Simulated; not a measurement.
# CoSn (P6/mmm): electron–phonon coupling and resistivity, part 2 of 3

The plan: relax CoSn (P6/mmm), check its phonons, and, if the lattice is stable, compute its Eliashberg function and ρ(T).

DFT PBE, scalar-relativistic, plane waves, PAW.

So far. Step 2 (Relaxing cell and atoms): The largest force is now zero by symmetry and the largest stress component 0.038 GPa. Step 3 (Relaxing tightly for phonons): The largest force is now zero by symmetry and the largest stress component 0.0025 GPa, small enough for phonons. The relaxed cell has a = 5.296, c = 4.232 Å (conventional setting).

## 4. Resistivity: q 3×3×2, k 6×6×6, scattering 8×8×12

Phonons, couplings and the Boltzmann equation in one run.

The input, input.yaml:

```yaml
crystal:
  lattice:
    - [5.2964949389, 0.0, 0.0]
    - [-2.6482474694, 4.5868991681, 0.0]
    - [0.0, 0.0, 4.2319810701]
  atoms:
    - { symbol: Co, position: [0.0, 0.5, 0.0] }
    - { symbol: Co, position: [0.5, 0.5, 0.0] }
    - { symbol: Co, position: [0.5, 0.0, 0.0] }
    - { symbol: Sn, position: [0.6666666667, 0.3333333333, 0.5] }
    - { symbol: Sn, position: [0.3333333333, 0.6666666667, 0.5] }
    - { symbol: Sn, position: [0.0, 0.0, 0.0] }
kpoints:
  mp_grid: { grid: [6, 6, 6] }
hamiltonian:
  xc: pbe
scf:
  occupations: { method: methfessel_paxton, width: 0.2 }
output:
  eigenvalues: true
phonons:
  method: dfpt
  qmesh: [3, 3, 2]
  temperatures: { t_max: 1000, t_step: 50 }
  qpath:
    path:
      - [[0.0, 0.0, 0.0], [0.5, 0.0, 0.0], [0.33333333, 0.33333333, 0.0], [0.0, 0.0, 0.0], [0.0, 0.0, 0.5], [0.5, 0.0, 0.5], [0.33333333, 0.33333333, 0.5], [0.0, 0.0, 0.5]]
      - [[0.5, 0.0, 0.5], [0.5, 0.0, 0.0]]
    npoints: 6
  electrical_resistivity:
    mesh: [8, 8, 12]
    temperatures: [20.0, 50.0, 80.0, 100.0, 150.0, 200.0, 273.0, 300.0, 400.0, 500.0, 600.0, 800.0]
  superconductivity: { mesh: [8, 8, 12] }
```

Launch:

```bash
> dft run input.yaml --threads 16 --pin off --max-ram 61440MiB --backend cuda --events-out ev --progress --plain --runs-dir out --max-vram 78GiB
```

Numbers of over 12 decimals in the logs are rounded to 6 here.

The log of the run:

```text
[...]
Crystal: 6 atoms, lattice volume = 102.814 Å³
Basis set: ecut = 420 eV, 2025 PW (Γ), exchange–correlation on 72×72×60 points (8 copies of the dense FFT grid, shifted against one another)
Bands: 56, of which v1, the nominal top of the filled ones, is band 47 counted from 1 (46 counted from 0)
Symmetry: 24 space group operations
k-points: 28 of 216
[...]
SCF iter   1: F=—  HF=-33451.584202 eV  |F-HF|=—  |Δ(HF+E_count)|=         —  Δρ=1.10e-2  dr2=1.06e-1  ethr=1.77e-3  ⟨swp⟩=7.2  Hψ=6338  notcnv=0
[...]
SCF iter   2: F=—  HF=-33451.593455 eV  |F-HF|=—  |Δ(HF+E_count)|=   9.25e-3  S|Δr|=    0.00e0  Δρ=1.79e-2  dr2=2.07e-1  ethr=1.14e-4  ⟨swp⟩=2.0  Hψ=2394  notcnv=0  defer=7
[...]
SCF iter  11: F=-33451.569265 eV  HF=-33451.569265 eV  |F-HF|=1.46e-11  |Δ(HF+E_count)|=  7.28e-12  S|Δr|=    0.00e0  Δρ=8.06e-8  dr2=5.58e-12  ethr=1.00e-12  ⟨swp⟩=10.2  Hψ=7918  notcnv=0
SCF 1 converged in 11 iterations: F = -33451.569265 eV  dr2 = 5.58e-12
[...]
phonons: the bands overlap, so this run is a metal and interpolates without the dipole-dipole term. If the crystal is really an insulator or semiconductor, its LO-TO splitting is missing
[...]
NSCF: frozen V_eff on 28 k-points, pencils in batches of 32, up to order 224
[...]
NSCF: frozen V_eff on 28 k-points
[...]
DFPT response loops at q = (0, 0, 0) (fractional): preconditioner auto → Kerker (q_TF=auto, 2.683 Å⁻¹) (partly filled bands, converged f_vac=0.023); β = 1.00, the filter's whole step (`scf.mixing.beta` (0.50) is not read by the response loops under this deck's `scf.mixing.preconditioner`; to damp them name `kerker` or `kerker_dos`, under which they read `scf.mixing.beta`, and type it under 1.00, their step now; both keys bind the ground state too); Anderson in place of MSR1; while a model of the screening serves, it and β = 1 on shorter waves in the place of filter and β
[...]
SCF iter   1: F=—  HF=-33451.584202 eV  |F-HF|=—  |Δ(HF+E_count)|=         —  Δρ=1.10e-2  dr2=1.06e-1  ethr=1.77e-3  ⟨swp⟩=7.2  Hψ=6338  notcnv=0
[...]
SCF 2 converged in 11 iterations: F = -33451.569265 eV  dr2 = 5.58e-12
[...]
SCF converged after 11 iterations
[...]
Hall coefficient in a weak field at 50 K (a third of the trace): -1.577e-10 m³/C (as a tensor it moves by 19.0 % between the two finest meshes); by each state's relaxation time: -1.400e-10 m³/C; by a constant relaxation time: -1.488e-10 m³/C
  mean free path at 80 K (of a tensor a third of its trace): 93.2 nm by what each carries, 78.2 by the Fermi surface alone
[...]
the resistivity times a path that all electrons share, by the Fermi surface of the deck's mesh alone (a third of the trace): 4.693e-15 Ω·m²
  not converged in the mesh (λ; λ_tr; the resistivity at 20 K by 12.44 %; the resistivity at 50 K by 20.29 %; the resistivity at 80 K by 20.59 %; the resistivity at 100 K by 20.84 %; the resistivity at 150 K by 21.60 %; the resistivity at 200 K by 22.33 %; the resistivity at 273 K by 23.28 %; the resistivity at 300 K by 23.62 %; the resistivity at 400 K by 24.88 %; the resistivity at 500 K by 26.22 %; the resistivity [...]
  vibrations of 18 cells: unjudged by the run; compare a larger repeat
  the changes of the potential over all sites missed a rigid shift's by 0.00 % (the site terms' by 0.01 %)
  at the force constants' own smearing the fine mesh and the k-points of their solves give squared frequencies that differ by 28.4 % of the larger at the most, at (0, 0, 0)
--- Superconductivity: potentials and phonons of a 3×3×2 supercell ---
           mesh         λ    ħω_log (meV)  μ* declared at (meV)
         8×8×12    0.1660          16.488               18.769
          4×4×6    0.1780          16.585               18.868
  λ by the species' shares of the modes' patterns: Co 0.0795, Sn 0.0865
  with the Fermi level up to 35.1 meV (the hardest mode) off, states and modes as they are: density of states 1.3147 to 1.4136 /eV of one spin and cell, λ 0.1532 to 0.1740
  transition temperature on the deck's mesh (K), isotropic and anisotropic, restricted to the Fermi surface (FSR) and over the full bandwidth (FBW), and the last with the density of states resolved in a narrower window:
        μ*   McMillan   Allen–Dynes      iso. FSR      iso. FBW    aniso. FSR    aniso. FBW  narrow window
      0.08      0.000         0.000    none_found    none_found    none_found    none_found     none_found
      0.10      0.000         0.000    none_found    none_found    none_found    none_found     none_found
      0.12      0.000         0.000    none_found    none_found    none_found    none_found     none_found
      0.13      0.000         0.000    none_found    none_found    none_found    none_found     none_found
      0.14      0.000         0.000    none_found    none_found    none_found    none_found     none_found
      0.16          -             -    none_found    none_found    none_found    none_found     none_found
      0.20          -             -    none_found    none_found    none_found    none_found     none_found
  none_found: no transition down to 0.1 K
  isotope coefficients −∂ln Tc/∂ln M under μ* = 0.13, the force constants as they are, of the isotropic transitions restricted to the Fermi surface and over the full bandwidth: Co - and -, Sn - and -
  not converged in the mesh (λ): between neighbouring meshes, the two finest first, λ moves by 7.22 % and the anisotropic transition temperature over the full bandwidth at μ* = 0.13 by nothing (neither mesh has one); converged means that the two finest part by at most 2.00 % and 5.00 %
  vibrations of 18 cells: unjudged by the run; compare a larger repeat
[...]
```

Elapsed: 53 s, on 1 × NVIDIA GB200 with 16 threads of Arm Neoverse V2, shared host; peak memory 2.8 GiB; 6.8 min of CPU time.

The column dr2 measures how far the density is from self-consistency, as an energy; F and HF (Harris–Foulkes) agree once it is small.

This step gave:

- zero-point energy: 0.1721 eV/cell
- share of imaginary modes in the plain interpolation between solved wavevectors: 0
- highest frequency, solved or plainly interpolated: 281.7 cm⁻¹
- Debye temperature (second moment): 306 K
- resistivity at 300 K: 41.9 μΩ cm, mean of the axes
- coupling constant λ: 0.166
- density of states at the Fermi level: 1.373 states/eV a spin and cell
- log mean phonon energy ħω_log: 16.49 meV
- transport coupling constant λ_tr: 0.1834, 0.1834, 0.1692 (xx, yy, zz)
- Drude plasma energy: 1.801, 1.801, 6.884 eV (xx, yy, zz)
- resistivity times mean free path: 67.52, 67.52, 5.738 × 10⁻¹⁶ Ω m² (xx, yy, zz)
- second-moment phonon energy ħω₂: 18.77 meV

Some points of the scattering mesh along the symmetry lines, up to three branches each (those of largest λ), at most 39 rows; the frequencies are those of the scattering step, which can differ from the solved and plainly interpolated ones; single rows converge slowly. Mode couplings:

```
   q1    q2      q3  branch  ħω (meV)     λ_q  half width (meV)
 0.25  0.25       0       7      15.2  0.0448            0.0446
 0.25  0.25       0       9      17.8  0.0346            0.0472
 0.25  0.25       0      11     20.27  0.0295            0.0522
    0     0  0.3333       7     15.56  0.0241            0.0251
    0     0  0.3333       8     16.36  0.0149            0.0172
    0     0  0.3333      17     28.24  0.0373             0.128
0.375     0     0.5       2     11.17   0.017           0.00913
0.375     0     0.5       6     14.12  0.0594            0.0511
0.375     0     0.5      10     20.17  0.0166            0.0292
  0.5     0     0.5       4     12.44  0.0147            0.0098
  0.5     0     0.5       6     14.97  0.0428            0.0414
  0.5     0     0.5      11     21.28  0.0173            0.0338
  0.5     0       0       5     13.21  0.0251            0.0189
  0.5     0       0       8     17.42  0.0257            0.0337
  0.5     0       0      12     20.89  0.0283            0.0532
```

The run reports squared frequencies that differ by up to 28 % between the solve mesh and the fine mesh. By its own test the run is not converged in the mesh. λ = 0.166 and 41.9 μΩ cm at 300 K. The run's own test puts 24 % between its two finest meshes on the component of the resistivity at 300 K that moves most, so it is not converged.

## 5. Electron–phonon run: q 3×3×3, k 9×9×9, scattering 12×12×12

The next rung changes the q mesh, which sets the reach of the force constants and couplings; the k mesh of the density and its response; the scattering mesh, which samples the Fermi surface.

Changes to input.yaml since step 4:

```diff
@@ -13,3 +13,3 @@
 kpoints:
-  mp_grid: { grid: [6, 6, 6] }
+  mp_grid: { grid: [9, 9, 9] }
 hamiltonian:
@@ -22,3 +22,3 @@
   method: dfpt
-  qmesh: [3, 3, 2]
+  qmesh: [3, 3, 3]
   temperatures: { t_max: 1000, t_step: 50 }
@@ -30,4 +30,4 @@
   electrical_resistivity:
-    mesh: [8, 8, 12]
+    mesh: [12, 12, 12]
     temperatures: [20.0, 50.0, 80.0, 100.0, 150.0, 200.0, 273.0, 300.0, 400.0, 500.0, 600.0, 800.0]
-  superconductivity: { mesh: [8, 8, 12] }
+  superconductivity: { mesh: [12, 12, 12] }
```

The log of the run:

```text
[...]
Crystal: 6 atoms, lattice volume = 102.814 Å³
Basis set: ecut = 420 eV, 2025 PW (Γ), exchange–correlation on 72×72×60 points (8 copies of the dense FFT grid, shifted against one another)
Bands: 56, of which v1, the nominal top of the filled ones, is band 47 counted from 1 (46 counted from 0)
Symmetry: 24 space group operations
k-points: 60 of 729
[...]
SCF iter   1: F=—  HF=-33451.612880 eV  |F-HF|=—  |Δ(HF+E_count)|=         —  Δρ=1.13e-2  dr2=1.16e-1  ethr=1.77e-3  ⟨swp⟩=7.0  Hψ=13387  notcnv=0
[...]
SCF iter   2: F=—  HF=-33451.640138 eV  |F-HF|=—  |Δ(HF+E_count)|=   2.73e-2  S|Δr|=    0.00e0  Δρ=2.37e-2  dr2=4.21e-1  ethr=1.25e-4  ⟨swp⟩=2.0  Hψ=5252  notcnv=0  defer=74
[...]
SCF iter  10: F=-33451.597032 eV  HF=-33451.597032 eV  |F-HF|=7.28e-12  |Δ(HF+E_count)|=  1.60e-10  S|Δr|=    0.00e0  Δρ=1.42e-7  dr2=8.58e-12  ethr=1.00e-12  ⟨swp⟩=10.1  Hψ=18934  notcnv=0
SCF 1 converged in 10 iterations: F = -33451.597032 eV  dr2 = 8.58e-12
[...]
SCF iter   1: F=—  HF=-33451.612880 eV  |F-HF|=—  |Δ(HF+E_count)|=         —  Δρ=1.13e-2  dr2=1.16e-1  ethr=1.77e-3  ⟨swp⟩=7.0  Hψ=13387  notcnv=0
[...]
SCF 2 converged in 10 iterations: F = -33451.597032 eV  dr2 = 8.63e-12
[...]
SCF converged after 10 iterations
[...]
vibrations of 27 cells: unjudged by the run; compare a larger repeat
[...]
--- Superconductivity: potentials and phonons of a 3×3×3 supercell ---
           mesh         λ    ħω_log (meV)  μ* declared at (meV)
       12×12×12    0.1708          16.507               18.791
          6×6×6    0.2043          16.514               18.811
          3×3×3    0.2668          15.703               18.250
  λ by the species' shares of the modes' patterns: Co 0.0813, Sn 0.0895
[...]
0.08      0.000         0.000    none_found    none_found    none_found    none_found     none_found
      0.10      0.000         0.000    none_found    none_found    none_found    none_found     none_found
      0.12      0.000         0.000    none_found    none_found    none_found    none_found     none_found
      0.13      0.000         0.000    none_found    none_found    none_found    none_found     none_found
      0.14      0.000         0.000    none_found    none_found    none_found    none_found     none_found
      0.16          -             -    none_found    none_found    none_found    none_found     none_found
      0.20          -             -    none_found    none_found    none_found    none_found     none_found
  none_found: no transition down to 0.1 K
[...]
vibrations of 27 cells: unjudged by the run; compare a larger repeat
[...]
```

Wall time 2.1 min (1 × NVIDIA GB200 with 16 threads); peak memory 7.8 GiB.

This step gave:

```
zero-point energy                                 : 0.1731 eV/cell
highest frequency, solved or plainly interpolated : 283.8 cm⁻¹
Debye temperature (second moment)                 : 308 K
resistivity at 300 K                              : 41.4 μΩ cm, mean of the axes
coupling constant λ                               : 0.1708
density of states at the Fermi level              : 1.367 states/eV a spin and cell
log mean phonon energy ħω_log                     : 16.51 meV
transport coupling constant λ_tr                  : 0.1848, 0.1848, 0.1671 (xx, yy, zz)
Drude plasma energy                               : 1.824, 1.824, 6.862 eV (xx, yy, zz)
resistivity times mean free path                  : 65.68, 65.68, 5.767 × 10⁻¹⁶ Ω m² (xx, yy, zz)
second-moment phonon energy ħω₂                   : 18.79 meV
```

Solved on the 3×3×3 mesh alone; all other wavevectors are interpolated. The phonon branches at the labelled points (cm⁻¹):

```
    point  branch 1  branch 2  branch 3  branch 4  branch 15  branch 16  branch 17  branch 18
        Γ         0         0         0        66        233        233        253        255
  halfway        38        50        82        88        224        229        250        252
        M        50        86        90        96        215        234        241        250
  halfway        61        86        94        99        220        236        238        248
        K        68        86       100       100        230        230        242        242
  halfway        49        57        81        98        221        230        248        251
        Γ         0         0         0        66        233        233        253        255
  halfway        50        50        81        85        228        228        238        272
        A        70        70        93        93        209        224        224        284
  halfway        80        80        96       102        210        215        230        277
        L        77        92        98       101        206        211        248        270
  halfway        77        90       100       106        207        211        252        268
        H        78        88       106       106        206        210        261        261
  halfway        79        84        95       104        210        212        234        276
        A        70        70        93        93        209        224        224        284
jump to L        77        92        98       101        206        211        248        270
  halfway        71        80        94        96        208        210        250        264
        M        50        86        90        96        215        234        241        250
```

The Eliashberg function α²F has structure finer than the step of the table below, so its rows give means over 1 meV, whole bins alone (the curve runs from 0.137 to 35.0 meV). Peaks (meV: height): α²F 11.9: 0.151, 14.1: 0.149, 16.3: 0.119, 17.4: 0.106, 21.3: 0.116, 22.9: 0.116, 25.7: 0.117; α²F tr 11.9: 0.157, 14.1: 0.218, 16.3: 0.166, 19.1: 0.0887, 21.3: 0.100, 22.9: 0.118, 25.7: 0.144.

Table of Eliashberg function α²F by phonon energy; means over each step:

```
phonon energy (meV)      α²F   α²F tr
                  1        0        0
                  2   6.6e-5   8.3e-6
                  3   3.1e-4   1.2e-4
                  4   8.2e-4   4.1e-4
                  5  0.00171   9.5e-4
                  6  0.00365  0.00212
                  7  0.00563  0.00390
                  8  0.00908  0.00836
                  9   0.0220   0.0234
                 10   0.0314   0.0315
                 11   0.0401   0.0413
                 12   0.0943    0.100
                 13   0.0750   0.0858
                 14    0.110    0.153
                 15   0.0476   0.0680
                 16   0.0681   0.0891
                 17   0.0938    0.107
                 18   0.0700   0.0534
                 19   0.0823   0.0653
                 20   0.0558   0.0492
                 21   0.0803   0.0587
                 22   0.0853   0.0767
                 23   0.0947   0.0882
                 24   0.0209   0.0173
                 25   0.0493   0.0558
                 26   0.0943    0.108
                 27   0.0511   0.0529
                 28   0.0506   0.0435
                 29   0.0387   0.0283
                 30   0.0194   0.0205
                 31   0.0498   0.0466
                 32   0.0315   0.0324
                 33   0.0217   0.0325
                 34   0.0104   0.0177
```

Resistivity, by row:

```
T (K)  ρ_xx (μΩ cm)     ρ_yy      ρ_zz  ρ by Ziman's lowest order, mean  ρ by relaxation times, mean  within 2 % of the coarser mesh
   20       0.05225  0.05225  0.003805                          0.09024                      0.03899                              no
   50         2.694    2.694    0.1991                            2.649                        1.762                              no
   80         9.038    9.038    0.6407                            7.424                        5.765                              no
  100         13.93    13.93    0.9691                            10.91                        8.853                              no
  150         26.16    26.16     1.783                            19.58                         16.6                              no
  200         37.82    37.82     2.565                            27.98                           24                              no
  273         54.14    54.14     3.682                            39.93                        34.38                              no
  300         60.06    60.06     4.094                            44.33                        38.14                              no
  400         81.61    81.61     5.637                            60.81                        51.89                              no
  500         102.8    102.8     7.214                            77.91                        65.42                              no
  600         123.6    123.6     8.825                            95.72                        78.78                              no
  800         164.3    164.3     12.14                            133.1                          105                              no
```

Some points of the scattering mesh along the symmetry lines, up to three branches each (those of largest λ), at most 39 rows; the frequencies are those of the scattering step, which can differ from the solved and plainly interpolated ones; single rows converge slowly. Mode couplings:

```
    q1      q2    q3  branch  ħω (meV)     λ_q  half width (meV)
0.4167  0.1667     0       7     15.36  0.0433            0.0439
0.4167  0.1667     0       8     17.39  0.0344            0.0446
0.4167  0.1667     0      11     20.28  0.0266             0.047
     0       0  0.25       3     10.02  0.0221           0.00951
     0       0  0.25       8     16.94  0.0167            0.0206
     0       0  0.25       9     16.94  0.0167            0.0206
0.3333       0   0.5       2     10.71  0.0212            0.0104
0.3333       0   0.5       6     13.64  0.0685            0.0548
0.3333       0   0.5      12     22.67  0.0192            0.0424
     0       0   0.5       1      8.68  0.0243           0.00784
     0       0   0.5       2      8.68  0.0243           0.00784
     0       0   0.5       4     11.59  0.0323            0.0186
   0.5       0     0       5     13.24  0.0293            0.0221
   0.5       0     0       8      17.5  0.0271            0.0356
   0.5       0     0      12     20.93  0.0324            0.0609
```

(Continued in part 3 of 3.)

[Logs are printed without paths, hosts, clocks, repeated set-up lines and the standing remarks that a program may print on its own settings, such as how far it seeks lower states.]

[Hosts, paths, dates, database ids (printed as entryN), source tags and the programs' standing remarks are cut or masked in the printed files.]
